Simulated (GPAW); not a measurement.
**ScAs (honeycomb monolayer): changed settings of a GW run in GPAW**

Aim: change inputs of a GW run on ScAs (honeycomb monolayer) and see what moves.

Method: LDA and many-body steps on it, plane waves, in GPAW 26.7.0.

### Step 1. The starting structure

The cell holds 2 atoms: 1 Sc and 1 As. Its edges and angles: a = 4.343 Å, b = 4.343 Å, c = 11.400 Å, α = 90.0°, β = 90.0°, γ = 120.0°. Vacuum lies along c.

Structure file:

```xyz
2
Lattice="4.3427 0.0000 0.0000 -2.1713 3.7609 0.0000 0.0000 0.0000 11.4000" Properties=species:S:1:pos:R:3
Sc    0.0000    2.5072    5.6721
As    2.1713    1.2536    5.7278
```

The structure was relaxed with LDA. The runs that relaxed it are not among those shown.

### Step 2. Base

This step: GPAW 26.7.0; G0W0 on LDA, plane waves, PAW.

G0W0 replaces the xc potential by the self-energy, built once from these orbitals. Only a window of levels is corrected, while the sums run over the empty bands that the input names.

File run.py:

```python
import json
import numpy as np
from gpaw.mpi import world
from gpaw.response.g0w0 import G0W0

gw = G0W0('full.gpw',
    filename='gw',
    kpts=[0, 4, 6],
    bands=(6, 10),
    ecut=24,
    nbands=49,
    truncation='2D',
    integrate_gamma='sphere',
    q0_correction=True,
    frequencies={'type': 'nonlinear', 'domega0': 0.15, 'omega2': 15.0},
    eta=0.1,
    nblocksmax=True)
gw.calculate()
res = {mode: {k: v for k, v in r.items() if k != 'sigma_eskwn'}
       for mode, r in gw.all_results.items()}

if world.rank == 0:
    with open('result.json', 'w') as f:
        json.dump(res, f, default=lambda x: x.tolist())
```

Run with:

```bash
mpirun -n 4 gpaw python run.py
```

Numbers of over 12 decimals in the logs are rounded to 6 here.

The log of the run:

```text
Using integrator: PointIntegrator
NonLinearFrequencyDescriptor(from 0.000 to 71.162 eV, 161 points)
Nonperiodic BCs:  [False False  True]
Using integrator: PointIntegrator
NonLinearFrequencyDescriptor(from 0.000 to 71.162 eV, 161 points)
Nonperiodic BCs:  [False False  True]
Applying analytical 2D correction to W:
    Evaluating Gamma point contribution to W on a 17x17x1 grid
  ___  _ _ _
 |   || | | |
 | | || | | |
 |__ ||_____|
 |___|

BZ k-points: Symmetries present (total): 6

  [... matrices ...]
36 k-points: 6 x 6 x 1 Monkhorst-Pack grid + [1/12,1/12,0.000000]
7 k-points in the irreducible part of the Brillouin zone
       k-points in crystal coordinates                weights
   0:     0.00000000    0.00000000    0.00000000          1/36
   1:     0.16666667    0.00000000    0.00000000          6/36
   2:     0.33333333   -0.16666667    0.00000000          6/36
   3:     0.33333333    0.00000000    0.00000000          6/36
   4:     0.33333333    0.33333333    0.00000000          2/36
   5:     0.50000000    0.33333333    0.00000000         12/36
   6:     0.50000000    0.50000000    0.00000000          3/36

Distributing spins, k-points and bands (1 x 3 x 4) over 1 process
Number of blocks: 4

Quasi particle states:
k-points (IBZ indices): [0, 4, 6]
Band range: (6, 10)
  [... matrices ...]
Computational parameters:
Plane wave cut-off: 24 eV
Number of bands: 49
Coulomb cutoff: 2D
Broadening: 0.1 eV

fxc modes: GW
Kernel: RPA
Using full-frequency real axis integration
Summing all q:

Calculating screened Coulomb potential
2D Coulomb truncation
NonLinearFrequencyDescriptor(from 0.000 to 71.162 eV, 161 points)
Removing empty qpoint cache files...

Calculating chi0 body with:
    Ground state adapter containing:
    Number of spins: 1
    Number of kpoints: 36
    Number of irreducible kpoints: 7
    Number of completely occupied states: 8
    Number of partially occupied states: 8
    Occupied states memory: 3.9375 M / cpu

    Linear response parametrization:
    q_c: [1.3877787807814457e-17, 1.3877787807814457e-17, 0.0]
    Number of frequency points: 161
    Planewave cutoff: 24.0
    Number of bands: 49
    Number of planewaves: 51
    Broadening (eta): 0.1
    comm.size: 4
    kncomm.size: 1
    blockcomm.size: 4

    Memory estimate of potentially large arrays:
        chi0_wGG: 1.597446 M / cpu
Integrating chi0 body.

Symmetries of q_c:
    Direct symmetries (Uq -> q): 6
    Indirect symmetries (TUq -> q): 6
In total 12 allowed symmetries.

  [... matrices ...]
7 groups of equivalent kpoints. 80.555556% reduction.

Integral kind: spectral function
Integrating chi0 head and wings.

Symmetries of q_c:
    Direct symmetries (Uq -> q): 6
    Indirect symmetries (TUq -> q): 6
In total 12 allowed symmetries.

  [... matrices ...]
7 groups of equivalent kpoints. 80.555556% reduction.

Integral kind: spectral function wings

Calculating chi0 body with:
    Ground state adapter containing:
    Number of spins: 1
    Number of kpoints: 36
    Number of irreducible kpoints: 7
    Number of completely occupied states: 8
    Number of partially occupied states: 8
[... the further q-points ...]

Results:
f:      Occupation numbers
eps:     KS-eigenvalues [eV]
vxc:     KS vxc [eV]
exx:     Exact exchange [eV]
sigma:   Self-energies [eV]
dsigma:  Self-energy derivatives
Z:       Renormalization factors
qp:      QP-energies [eV]

k-point 0 (0): (0.000, 0.000, 0.000)                GW
band       f     eps     vxc     exx   sigma  dsigma       Z      qp
                                                                   GW
   6   1.000  -3.652 -15.194 -16.863   2.050  -0.485   0.673  -3.394
   7   1.000  -3.115 -10.196 -12.249   1.405  -0.439   0.695  -3.566
   8   0.000  -1.010 -12.005  -5.775  -3.966  -0.461   0.685   0.540
   9   0.000  -0.274 -18.046 -10.065  -4.482  -0.580   0.633   1.941

k-point 1 (4): (0.333, 0.333, 0.000)                GW
band       f     eps     vxc     exx   sigma  dsigma       Z      qp
                                                                   GW
   6   1.000  -3.427 -12.213 -14.566   1.890  -0.406   0.711  -3.756
   7   1.000  -2.989 -12.838 -13.926   1.095  -0.441   0.694  -2.984
[...]
k-point 2 (6): (0.500, 0.500, 0.000)                GW
band       f     eps     vxc     exx   sigma  dsigma       Z      qp
                                                                   GW
[...]
7   1.000  -2.699 -15.225 -16.717   1.760  -0.398   0.715  -2.506
   8   0.000  -0.536 -16.862  -9.357  -4.240  -0.536   0.651   1.590
   9   0.000  -0.462 -17.432  -9.813  -4.231  -0.565   0.639   1.704
```

Run time: 29 s. Hardware: 4 MPI ranks of Arm Neoverse V2, shared host; peak memory 1.7 GiB; 1.9 min of CPU time.

This step gave:

| Quantity | Value |
| --- | --- |
| G0W0 gap on the points computed | 3.046 eV |
| least direct G0W0 gap on the computed points | 3.934 eV |
| Z at the valence top | 0.7155 |
| Z at the conduction bottom | 0.6846 |
| starting gap on the mesh | 1.689 eV |
| k of the valence top | 0.5, 0.5, 0 |
| k of the conduction bottom | 0, 0, 0 |

The gap on the mesh goes from 1.69 eV to 3.05 eV, a correction of +1.36 eV.

### Step 3. Response cutoff of 2 eV

run.py: that of step 2 with these lines changed.

```diff
@@ -9,4 +9,4 @@
     bands=(6, 10),
-    ecut=24,
-    nbands=49,
+    ecut=2,
+    nbands=28,
     truncation='2D',
```

Run with:

```bash
mpirun -n 4 gpaw python run.py
```

The log of the run:

```text

--- the script ended with ---
AssertionError
```

Elapsed: 12 s, on 4 MPI ranks; peak memory 0.84 GiB.

The run stopped with an error after 12 s.

The fault put into this input: response cutoff of 2 eV.

### Step 4. Side by side

Times are wall times on 4 MPI ranks of Arm Neoverse V2, shared host, good to a factor of about two.

| run | mesh | bands | screening cutoff (eV) | DFT gap (eV) | gap on the mesh (eV) | direct (eV) | time |
| --- | --- | --- | --- | --- | --- | --- | --- |
| base | 6×6×1 | 49 | 24 | 1.689 | 3.046 | 3.934 | 29 s |

### Step 5. Results

```yaml
base: 3.046 eV
known_limits: not at the basis limit; no spin-orbit coupling
```

Bands and cutoff are finite, so the gap is not at the basis limit. The miss can reach some tenths of an eV and take either sign; the mesh is an error of its own. These stock PAW sets were not made for GW; the filled d or f shell of As lies in the frozen core, which bears on start and correction. In the G0W0 run levels were corrected at 3 k points alone, so a gap called «on the mesh» is the least over those, and an edge elsewhere would be missed. Mesh or cutoff lie under what a gap needs, so these runs test behaviour and cost; their gaps are not to be quoted. The many-body steps are scalar-relativistic: spin-orbit coupling is not in them.

[Paths, hosts, dates, memory and timing lines, banners, echoed tables and standing remarks are left out of the program output.]

[Logs are printed without paths, hosts, clocks, repeated set-up lines and the standing remarks that a program may print on its own settings, such as how far it seeks lower states.]

[Runs of the session that timed out or met a known fault of the program may be left out.]

[Hosts, paths, dates, database ids (printed as entryN), source tags and the programs' standing remarks are cut or masked in the printed files.]
